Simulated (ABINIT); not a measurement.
# TaAgO3 (Pm-3m): a self-consistent loop beyond G0W0, cycle by cycle

How far does self-consistency move the gap of TaAgO3 (Pm-3m)?

Method: PBEsol and many-body steps on it, plane waves, in ABINIT 10.8.3.

Report form: the programs' logs are mostly left out.

## 1. Set-up

The structure is cubic, space group Pm-3m (No. 221). The conventional cell has a = 3.999 Å, b = 3.999 Å, c = 3.999 Å, α = 90.00°, β = 90.00°, γ = 90.00°. Nearest to Ta lie 6 O at 2.00 Å. Ag has 12 O at 2.83 Å nearest. Nearest to O lie 2 Ta at 2.00 Å. Farther neighbours and most contacts between anions are not listed.

The cell and positions are those that the Materials Project relaxed with its own functionals (PBE, PBE+U or r2SCAN), kept fixed. Spin-orbit coupling is left out unless a step names it.

## 2. Empty states on the mesh, 2×2×2 mesh, 55 bands

This step: ABINIT 10.8.3; DFT, PBEsol, plane waves, norm-conserving pseudopotentials.

The sums over transitions need many empty states on a uniform mesh; this step solves for them.

File run.abi:

```
acell 3*1.0 Angstrom
rprim 
  3.999370000000 0.000000000000 0.000000000000
  0.000000000000 3.999370000000 0.000000000000
  0.000000000000 0.000000000000 3.999370000000
ntypat 3
znucl 73 47 8
natom 5
typat 1 2 3 3 3
xred 
  0.000000000000 0.000000000000 0.000000000000
  0.500000000000 0.500000000000 0.500000000000
  0.000000000000 0.000000000000 0.500000000000
  0.000000000000 0.500000000000 0.000000000000
  0.500000000000 0.000000000000 0.000000000000
pp_dirpath "pseudos"
pseudos "Ta.upf, Ag.upf, O.upf"
ecut 37
ngkpt 2 2 2
nshiftk 1
shiftk 0 0 0
kptopt 1
chksymbreak 0
iscf -2
irdden 1
istwfk *1
nband 55
nbdbuf 4
tolwfr 1e-09
nstep 60
prtvol 0
indata_prefix "in"
outdata_prefix "out"
tmpdata_prefix "tmp"
```

Run with:

```console
$ OMP_NUM_THREADS=1 mpirun -n 4 abinit run.abi > log
```

Run time: 21 s. Hardware: 4 MPI ranks of AMD EPYC 7571, shared host; peak memory 0.32 GiB; 82 s of CPU time.

Numbers from this step:

* gap: 1.588 eV
* k of the valence top: 0.5, 0.5, 0
* k of the conduction bottom: 0, 0, 0
* least direct gap: 2.171 eV
* k points computed: 4
* lowest point of the top converged band, above the valence top: 26.82 eV

On this mesh the gap is 1.588 eV.

The density comes from a self-consistent run that is not shown.

## 3. Screening, 2×2×2 mesh, 51 bands, screening to 87.1 eV

The RPA dielectric matrix is built and inverted for each q.

This step: RPA screening on PBEsol, plane waves, norm-conserving pseudopotentials.

run.abi, as its differences from that of step 2:

```diff
@@ -23,10 +23,11 @@
 chksymbreak 0
-iscf -2
-irdden 1
 istwfk *1
-nband 55
-nbdbuf 4
-tolwfr 1e-09
-nstep 60
-prtvol 0
+occopt 1
+irdwfk 1
+optdriver 3
+nband 51
+ecuteps 3.2
+inclvkb 2
+awtr 1
+symchi 1
 indata_prefix "in"
```

It took 16 s on 4 MPI ranks; peak memory 0.65 GiB.

This step gave:

```
ε∞ with local fields, on this mesh, along the program's q direction : 11.49
the same without local fields                                       : 11.89
plasma frequency                                                    : 32.83 eV
plane waves in the screening matrix                                 : 123
```

Local fields lower ε∞ by 3 %. On a Γ-centred mesh this coarse the value itself is usually too large, while a short band sum pulls it down.

## 4. G0W0

The self-energy is evaluated for the states that the input lists, and the levels follow from it, in one-shot runs by the linearised quasiparticle equation.

This step: G0W0 on PBEsol, plane waves, norm-conserving pseudopotentials.

run.abi, as its differences from that of step 3:

```diff
@@ -26,8 +26,19 @@
 irdwfk 1
-optdriver 3
+optdriver 4
 nband 51
+gwcalctyp 0
+ecutsigx 37
+symsigma 1
+nkptgw 3
+kptgw 
+  0.5000000000 0.5000000000 0.0000000000
+  0.0000000000 0.0000000000 0.0000000000
+  0.5000000000 0.0000000000 0.0000000000
+bdgw 
+  23 27
+  23 29
+  24 28
 ecuteps 3.2
-inclvkb 2
-awtr 1
-symchi 1
+irdscr 1
+ppmodel 1
 indata_prefix "in"
```

Wall time 13 s (4 MPI ranks); peak memory 0.74 GiB.

Numbers from this step:

```
G0W0 gap on the points computed              : 2.452 eV
starting gap on the mesh                     : 1.588 eV
k of the valence top                         : 0.5, 0.5, 0
k of the conduction bottom                   : 0, 0, 0
Z at the valence top                         : 0.771
Z at the conduction bottom                   : 0.834
least direct G0W0 gap on the computed points : 3.556 eV
```

The gap on the mesh goes from 1.59 eV to 2.45 eV, a correction of +0.86 eV.

## 5. Self-consistent COHSEX, cycle 1

This step: self-consistent COHSEX on PBEsol, plane waves, norm-conserving pseudopotentials.

run.abi, as its differences from that of step 4:

```diff
@@ -28,17 +28,19 @@
 nband 51
-gwcalctyp 0
+gwcalctyp 27
 ecutsigx 37
-symsigma 1
-nkptgw 3
+symsigma 0
+nkptgw 4
 kptgw 
-  0.5000000000 0.5000000000 0.0000000000
   0.0000000000 0.0000000000 0.0000000000
   0.5000000000 0.0000000000 0.0000000000
+  0.5000000000 0.5000000000 0.0000000000
+  0.5000000000 0.5000000000 0.5000000000
 bdgw 
-  23 27
-  23 29
-  24 28
+  12 34
+  12 34
+  12 34
+  12 34
 ecuteps 3.2
 irdscr 1
-ppmodel 1
+rhoqpmix 0.3
 indata_prefix "in"
```

Elapsed: 33 s, on 4 MPI ranks; peak memory 1.2 GiB; 2.2 min of CPU time.

Numbers from this step:

| Item | Value |
| --- | --- |
| quasiparticle gap on the mesh | 2.718 eV |
| gap of the density functional on the mesh | 1.588 eV |
| k of the valence top | 0.5, 0.5, 0 |
| k of the conduction bottom | 0, 0, 0 |
| Z at the valence top | 1 |
| Z at the conduction bottom | 1 |
| least direct quasiparticle gap on the computed points | 3.967 eV |

Against G0W0 in ABINIT (2×2×2 mesh, 51 bands, screening to 87.1 eV, Godby-Needs plasmon pole), the gap moves by +0.266 eV.

## 6. Screening, 2×2×2 mesh, 51 bands, screening to 87.1 eV

This step: RPA screening on PBEsol, plane waves, norm-conserving pseudopotentials.

run.abi, as its differences from that of step 5:

```diff
@@ -26,21 +26,15 @@
 irdwfk 1
-optdriver 4
+optdriver 3
 nband 51
+ecuteps 3.2
+inclvkb 2
+awtr 1
+symchi 1
 gwcalctyp 27
-ecutsigx 37
-symsigma 0
-nkptgw 4
-kptgw 
-  0.0000000000 0.0000000000 0.0000000000
-  0.5000000000 0.0000000000 0.0000000000
-  0.5000000000 0.5000000000 0.0000000000
-  0.5000000000 0.5000000000 0.5000000000
-bdgw 
-  12 34
-  12 34
-  12 34
-  12 34
-ecuteps 3.2
-irdscr 1
-rhoqpmix 0.3
+nfreqre 1
+nfreqim 0
+mbpt_sciss 1.581 eV
+nqptdm 1
+qptdm 
+  0 0 0
 indata_prefix "in"
```

Elapsed: 14 s, on 4 MPI ranks; peak memory 0.66 GiB; 53 s of CPU time.

Numbers from this step:

| Quantity | Value |
| --- | --- |
| ε∞ with local fields, on this mesh, along the program's q direction | 8.531 |
| the same without local fields | 8.743 |
| plasma frequency | 32.83 eV |
| plane waves in the screening matrix | 123 |

This screening uses the functional's bands under a rigid shift, the mean opening of the cycle before.

## 7. Screening, 2×2×2 mesh, 51 bands, screening to 87.1 eV

This step: RPA screening on PBEsol from quasiparticle energies and orbitals, plane waves, norm-conserving pseudopotentials.

run.abi, as its differences from that of step 6:

```diff
@@ -35,6 +35,8 @@
 nfreqim 0
-mbpt_sciss 1.581 eV
-nqptdm 1
+irdqps 1
+nqptdm 3
 qptdm 
-  0 0 0
+  0.5000000000 0.0000000000 0.0000000000
+  0.5000000000 0.5000000000 0.0000000000
+  0.5000000000 0.5000000000 0.5000000000
 indata_prefix "in"
```

File mrgscr.stdin:

```
2
merged
q0_SCR
out_SCR
1
```

Run with:

```console
$ OMP_NUM_THREADS=1 mpirun -n 4 abinit run.abi > log; mrgscr < mrgscr.stdin
```

It took 11 s on 4 MPI ranks; peak memory 0.51 GiB.

Numbers from this step:

```yaml
plasma_frequency: 32.83 eV
plane_waves_in_the_screening_matrix: 123
```

This screening reads the quasiparticle levels of the cycle before.

## 8. Self-consistent COHSEX, cycle 2

The corrected levels of the last cycle go back in.

This step: self-consistent COHSEX on PBEsol, plane waves, norm-conserving pseudopotentials.

run.abi, as its differences from that of step 7:

```diff
@@ -26,14 +26,10 @@
 irdwfk 1
-optdriver 3
+optdriver 4
 nband 51
-ecuteps 3.2
-inclvkb 2
-awtr 1
-symchi 1
 gwcalctyp 27
-nfreqre 1
-nfreqim 0
-irdqps 1
-nqptdm 3
-qptdm 
+ecutsigx 37
+symsigma 0
+nkptgw 4
+kptgw 
+  0.0000000000 0.0000000000 0.0000000000
   0.5000000000 0.0000000000 0.0000000000
@@ -41,2 +37,11 @@
   0.5000000000 0.5000000000 0.5000000000
+bdgw 
+  12 34
+  12 34
+  12 34
+  12 34
+ecuteps 3.2
+irdscr 1
+irdqps 1
+rhoqpmix 0.3
 indata_prefix "in"
```

Run with:

```console
$ OMP_NUM_THREADS=1 mpirun -n 4 abinit run.abi > log
```

Wall time 38 s (4 MPI ranks); peak memory 1.2 GiB; 2.5 min of CPU time.

This step gave:

- quasiparticle gap on the mesh: 3.260 eV
- gap of the density functional on the mesh: 1.588 eV
- k of the valence top: 0.5, 0.5, 0
- k of the conduction bottom: 0, 0, 0
- least direct quasiparticle gap on the computed points: 4.437 eV

Against the cycle before, the gap moves by +0.542 eV.

## 9. Screening, 2×2×2 mesh, 51 bands, screening to 87.1 eV

This step: RPA screening on PBEsol, plane waves, norm-conserving pseudopotentials.

run.abi, as its differences from that of step 8:

```diff
@@ -26,22 +26,15 @@
 irdwfk 1
-optdriver 4
+optdriver 3
 nband 51
+ecuteps 3.2
+inclvkb 2
+awtr 1
+symchi 1
 gwcalctyp 27
-ecutsigx 37
-symsigma 0
-nkptgw 4
-kptgw 
-  0.0000000000 0.0000000000 0.0000000000
-  0.5000000000 0.0000000000 0.0000000000
-  0.5000000000 0.5000000000 0.0000000000
-  0.5000000000 0.5000000000 0.5000000000
-bdgw 
-  12 34
-  12 34
-  12 34
-  12 34
-ecuteps 3.2
-irdscr 1
-irdqps 1
-rhoqpmix 0.3
+nfreqre 1
+nfreqim 0
+mbpt_sciss 2.094 eV
+nqptdm 1
+qptdm 
+  0 0 0
 indata_prefix "in"
```

Run time: 14 s. Hardware: 4 MPI ranks; peak memory 0.68 GiB.

This step gave:

```yaml
eps_infinity_with_local_fields_on_this_mesh_along_the_program_s_q_direction: 7.944
the_same_without_local_fields: 8.126
plasma_frequency: 32.83 eV
plane_waves_in_the_screening_matrix: 123
```

This screening uses the functional's bands under a rigid shift, the mean opening of the cycle before.

## 10. Screening, 2×2×2 mesh, 51 bands, screening to 87.1 eV

This step: RPA screening on PBEsol from quasiparticle energies and orbitals, plane waves, norm-conserving pseudopotentials.

run.abi, as its differences from that of step 9:

```diff
@@ -35,6 +35,8 @@
 nfreqim 0
-mbpt_sciss 2.094 eV
-nqptdm 1
+irdqps 1
+nqptdm 3
 qptdm 
-  0 0 0
+  0.5000000000 0.0000000000 0.0000000000
+  0.5000000000 0.5000000000 0.0000000000
+  0.5000000000 0.5000000000 0.5000000000
 indata_prefix "in"
```

mrgscr.stdin is that of step 7.

Run with:

```console
$ OMP_NUM_THREADS=1 mpirun -n 4 abinit run.abi > log; mrgscr < mrgscr.stdin
```

The job ended after 11 s (4 MPI ranks; peak memory 0.51 GiB; 41 s of CPU time).

Numbers from this step:

```yaml
plasma_frequency: 32.83 eV
plane_waves_in_the_screening_matrix: 123
```

This screening reads the quasiparticle levels of the cycle before.

## 11. Self-consistent COHSEX, cycle 3

This step: self-consistent COHSEX on PBEsol, plane waves, norm-conserving pseudopotentials.

run.abi, as its differences from that of step 10:

```diff
@@ -26,14 +26,10 @@
 irdwfk 1
-optdriver 3
+optdriver 4
 nband 51
-ecuteps 3.2
-inclvkb 2
-awtr 1
-symchi 1
 gwcalctyp 27
-nfreqre 1
-nfreqim 0
-irdqps 1
-nqptdm 3
-qptdm 
+ecutsigx 37
+symsigma 0
+nkptgw 4
+kptgw 
+  0.0000000000 0.0000000000 0.0000000000
   0.5000000000 0.0000000000 0.0000000000
@@ -41,2 +37,11 @@
   0.5000000000 0.5000000000 0.5000000000
+bdgw 
+  12 34
+  12 34
+  12 34
+  12 34
+ecuteps 3.2
+irdscr 1
+irdqps 1
+rhoqpmix 0.3
 indata_prefix "in"
```

Run with:

```console
$ OMP_NUM_THREADS=1 mpirun -n 4 abinit run.abi > log
```

It took 40 s on 4 MPI ranks; peak memory 1.2 GiB.

This step gave:

| Quantity | Value |
| --- | --- |
| quasiparticle gap on the mesh | 3.401 eV |
| gap of the density functional on the mesh | 1.588 eV |
| k of the valence top | 0.5, 0.5, 0 |
| k of the conduction bottom | 0, 0, 0 |
| least direct quasiparticle gap on the computed points | 4.431 eV |

Against the cycle before, the gap moves by +0.141 eV.

## 12. Screening, 2×2×2 mesh, 51 bands, screening to 87.1 eV

This step: RPA screening on PBEsol, plane waves, norm-conserving pseudopotentials.

run.abi, as its differences from that of step 11:

```diff
@@ -26,22 +26,15 @@
 irdwfk 1
-optdriver 4
+optdriver 3
 nband 51
+ecuteps 3.2
+inclvkb 2
+awtr 1
+symchi 1
 gwcalctyp 27
-ecutsigx 37
-symsigma 0
-nkptgw 4
-kptgw 
-  0.0000000000 0.0000000000 0.0000000000
-  0.5000000000 0.0000000000 0.0000000000
-  0.5000000000 0.5000000000 0.0000000000
-  0.5000000000 0.5000000000 0.5000000000
-bdgw 
-  12 34
-  12 34
-  12 34
-  12 34
-ecuteps 3.2
-irdscr 1
-irdqps 1
-rhoqpmix 0.3
+nfreqre 1
+nfreqim 0
+mbpt_sciss 2.169 eV
+nqptdm 1
+qptdm 
+  0 0 0
 indata_prefix "in"
```

Run time: 12 s. Hardware: 4 MPI ranks; peak memory 0.63 GiB.

Numbers from this step:

```
ε∞ with local fields, on this mesh, along the program's q direction : 7.867
the same without local fields                                       : 8.045
plasma frequency                                                    : 32.83 eV
plane waves in the screening matrix                                 : 123
```

This screening uses the functional's bands under a rigid shift, the mean opening of the cycle before.

## 13. Screening, 2×2×2 mesh, 51 bands, screening to 87.1 eV

This step: RPA screening on PBEsol from quasiparticle energies and orbitals, plane waves, norm-conserving pseudopotentials.

run.abi, as its differences from that of step 12:

```diff
@@ -35,6 +35,8 @@
 nfreqim 0
-mbpt_sciss 2.169 eV
-nqptdm 1
+irdqps 1
+nqptdm 3
 qptdm 
-  0 0 0
+  0.5000000000 0.0000000000 0.0000000000
+  0.5000000000 0.5000000000 0.0000000000
+  0.5000000000 0.5000000000 0.5000000000
 indata_prefix "in"
```

mrgscr.stdin is that of step 10.

Run with:

```console
$ OMP_NUM_THREADS=1 mpirun -n 4 abinit run.abi > log; mrgscr < mrgscr.stdin
```

The job ended after 9.4 s (4 MPI ranks; peak memory 0.51 GiB; 36 s of CPU time).

Numbers from this step:

```
plasma frequency                    : 32.83 eV
plane waves in the screening matrix : 123
```

This screening reads the quasiparticle levels of the cycle before.

## 14. Self-consistent COHSEX, cycle 4

This step: self-consistent COHSEX on PBEsol, plane waves, norm-conserving pseudopotentials.

run.abi, as its differences from that of step 13:

```diff
@@ -26,14 +26,10 @@
 irdwfk 1
-optdriver 3
+optdriver 4
 nband 51
-ecuteps 3.2
-inclvkb 2
-awtr 1
-symchi 1
 gwcalctyp 27
-nfreqre 1
-nfreqim 0
-irdqps 1
-nqptdm 3
-qptdm 
+ecutsigx 37
+symsigma 0
+nkptgw 4
+kptgw 
+  0.0000000000 0.0000000000 0.0000000000
   0.5000000000 0.0000000000 0.0000000000
@@ -41,2 +37,11 @@
   0.5000000000 0.5000000000 0.5000000000
+bdgw 
+  12 34
+  12 34
+  12 34
+  12 34
+ecuteps 3.2
+irdscr 1
+irdqps 1
+rhoqpmix 0.3
 indata_prefix "in"
```

Run with:

```console
$ OMP_NUM_THREADS=1 mpirun -n 4 abinit run.abi > log
```

Elapsed: 44 s, on 4 MPI ranks; peak memory 1.2 GiB; 2.9 min of CPU time.

Numbers from this step:

- quasiparticle gap on the mesh: 3.381 eV
- gap of the density functional on the mesh: 1.588 eV
- k of the valence top: 0.5, 0.5, 0
- k of the conduction bottom: 0, 0, 0
- least direct quasiparticle gap on the computed points: 4.306 eV

Against the cycle before, the gap moves by −0.020 eV.

## 15. Screening, 2×2×2 mesh, 51 bands, screening to 87.1 eV

This step: RPA screening on PBEsol, plane waves, norm-conserving pseudopotentials.

run.abi, as its differences from that of step 14:

```diff
@@ -26,22 +26,15 @@
 irdwfk 1
-optdriver 4
+optdriver 3
 nband 51
+ecuteps 3.2
+inclvkb 2
+awtr 1
+symchi 1
 gwcalctyp 27
-ecutsigx 37
-symsigma 0
-nkptgw 4
-kptgw 
-  0.0000000000 0.0000000000 0.0000000000
-  0.5000000000 0.0000000000 0.0000000000
-  0.5000000000 0.5000000000 0.0000000000
-  0.5000000000 0.5000000000 0.5000000000
-bdgw 
-  12 34
-  12 34
-  12 34
-  12 34
-ecuteps 3.2
-irdscr 1
-irdqps 1
-rhoqpmix 0.3
+nfreqre 1
+nfreqim 0
+mbpt_sciss 2.101 eV
+nqptdm 1
+qptdm 
+  0 0 0
 indata_prefix "in"
```

It took 15 s on 4 MPI ranks; peak memory 0.64 GiB.

Numbers from this step:

```yaml
eps_infinity_with_local_fields_on_this_mesh_along_the_program_s_q_direction: 7.936
the_same_without_local_fields: 8.118
plasma_frequency: 32.83 eV
plane_waves_in_the_screening_matrix: 123
```

This screening uses the functional's bands under a rigid shift, the mean opening of the cycle before.

## 16. Screening, 2×2×2 mesh, 51 bands, screening to 87.1 eV

This step: RPA screening on PBEsol from quasiparticle energies and orbitals, plane waves, norm-conserving pseudopotentials.

run.abi, as its differences from that of step 15:

```diff
@@ -35,6 +35,8 @@
 nfreqim 0
-mbpt_sciss 2.101 eV
-nqptdm 1
+irdqps 1
+nqptdm 3
 qptdm 
-  0 0 0
+  0.5000000000 0.0000000000 0.0000000000
+  0.5000000000 0.5000000000 0.0000000000
+  0.5000000000 0.5000000000 0.5000000000
 indata_prefix "in"
```

mrgscr.stdin is that of step 13.

Run with:

```console
$ OMP_NUM_THREADS=1 mpirun -n 4 abinit run.abi > log; mrgscr < mrgscr.stdin
```

The job ended after 11 s (4 MPI ranks; peak memory 0.51 GiB; 43 s of CPU time).

Numbers from this step:

```
plasma frequency                    : 32.83 eV
plane waves in the screening matrix : 123
```

This screening reads the quasiparticle levels of the cycle before.

## 17. Self-consistent COHSEX, cycle 5

This step: self-consistent COHSEX on PBEsol, plane waves, norm-conserving pseudopotentials.

run.abi, as its differences from that of step 16:

```diff
@@ -26,14 +26,10 @@
 irdwfk 1
-optdriver 3
+optdriver 4
 nband 51
-ecuteps 3.2
-inclvkb 2
-awtr 1
-symchi 1
 gwcalctyp 27
-nfreqre 1
-nfreqim 0
-irdqps 1
-nqptdm 3
-qptdm 
+ecutsigx 37
+symsigma 0
+nkptgw 4
+kptgw 
+  0.0000000000 0.0000000000 0.0000000000
   0.5000000000 0.0000000000 0.0000000000
@@ -41,2 +37,11 @@
   0.5000000000 0.5000000000 0.5000000000
+bdgw 
+  12 34
+  12 34
+  12 34
+  12 34
+ecuteps 3.2
+irdscr 1
+irdqps 1
+rhoqpmix 0.3
 indata_prefix "in"
```

Run with:

```console
$ OMP_NUM_THREADS=1 mpirun -n 4 abinit run.abi > log
```

The job ended after 45 s (4 MPI ranks; peak memory 1.2 GiB).

This step gave:

| Item | Value |
| --- | --- |
| quasiparticle gap on the mesh | 3.331 eV |
| gap of the density functional on the mesh | 1.588 eV |
| k of the valence top | 0.5, 0.5, 0 |
| k of the conduction bottom | 0, 0, 0 |
| least direct quasiparticle gap on the computed points | 4.202 eV |

Against the cycle before, the gap moves by −0.050 eV.

## 18. Screening, 2×2×2 mesh, 51 bands, screening to 87.1 eV

This step: RPA screening on PBEsol, plane waves, norm-conserving pseudopotentials.

run.abi, as its differences from that of step 17:

```diff
@@ -26,22 +26,15 @@
 irdwfk 1
-optdriver 4
+optdriver 3
 nband 51
+ecuteps 3.2
+inclvkb 2
+awtr 1
+symchi 1
 gwcalctyp 27
-ecutsigx 37
-symsigma 0
-nkptgw 4
-kptgw 
-  0.0000000000 0.0000000000 0.0000000000
-  0.5000000000 0.0000000000 0.0000000000
-  0.5000000000 0.5000000000 0.0000000000
-  0.5000000000 0.5000000000 0.5000000000
-bdgw 
-  12 34
-  12 34
-  12 34
-  12 34
-ecuteps 3.2
-irdscr 1
-irdqps 1
-rhoqpmix 0.3
+nfreqre 1
+nfreqim 0
+mbpt_sciss 2.028 eV
+nqptdm 1
+qptdm 
+  0 0 0
 indata_prefix "in"
```

Elapsed: 16 s, on 4 MPI ranks; peak memory 0.66 GiB; 62 s of CPU time.

This step gave:

```yaml
eps_infinity_with_local_fields_on_this_mesh_along_the_program_s_q_direction: 8.013
the_same_without_local_fields: 8.199
plasma_frequency: 32.83 eV
plane_waves_in_the_screening_matrix: 123
```

This screening uses the functional's bands under a rigid shift, the mean opening of the cycle before.

## 19. Screening, 2×2×2 mesh, 51 bands, screening to 87.1 eV

This step: RPA screening on PBEsol from quasiparticle energies and orbitals, plane waves, norm-conserving pseudopotentials.

run.abi, as its differences from that of step 18:

```diff
@@ -35,6 +35,8 @@
 nfreqim 0
-mbpt_sciss 2.028 eV
-nqptdm 1
+irdqps 1
+nqptdm 3
 qptdm 
-  0 0 0
+  0.5000000000 0.0000000000 0.0000000000
+  0.5000000000 0.5000000000 0.0000000000
+  0.5000000000 0.5000000000 0.5000000000
 indata_prefix "in"
```

mrgscr.stdin is that of step 16.

Run with:

```console
$ OMP_NUM_THREADS=1 mpirun -n 4 abinit run.abi > log; mrgscr < mrgscr.stdin
```

Elapsed: 11 s, on 4 MPI ranks; peak memory 0.51 GiB; 41 s of CPU time.

Numbers from this step:

```yaml
plasma_frequency: 32.83 eV
plane_waves_in_the_screening_matrix: 123
```

This screening reads the quasiparticle levels of the cycle before.

(Part 1 of 2 ends here.)

[Paths, hosts, dates, memory and timing lines, banners, echoed tables and standing remarks are left out of the program output.]

[Logs are printed without paths, hosts, clocks, repeated set-up lines and the standing remarks that a program may print on its own settings, such as how far it seeks lower states.]

[Runs of the session that timed out or met a known fault of the program may be left out.]

[Hosts, paths, dates, database ids (printed as entryN), source tags and the programs' standing remarks are cut or masked in the printed files.]

[G0W0 gaps are taken among the corrected bands and points alone; a level outside them can change the order at an edge.]

[Where the unnamed code stands beside ABINIT at settings called matched, ABINIT's density can come from a denser mesh and the files from another edition; pairs whose starting gaps differed by over 0.03 eV were left out, so agreement reads better than it is.]
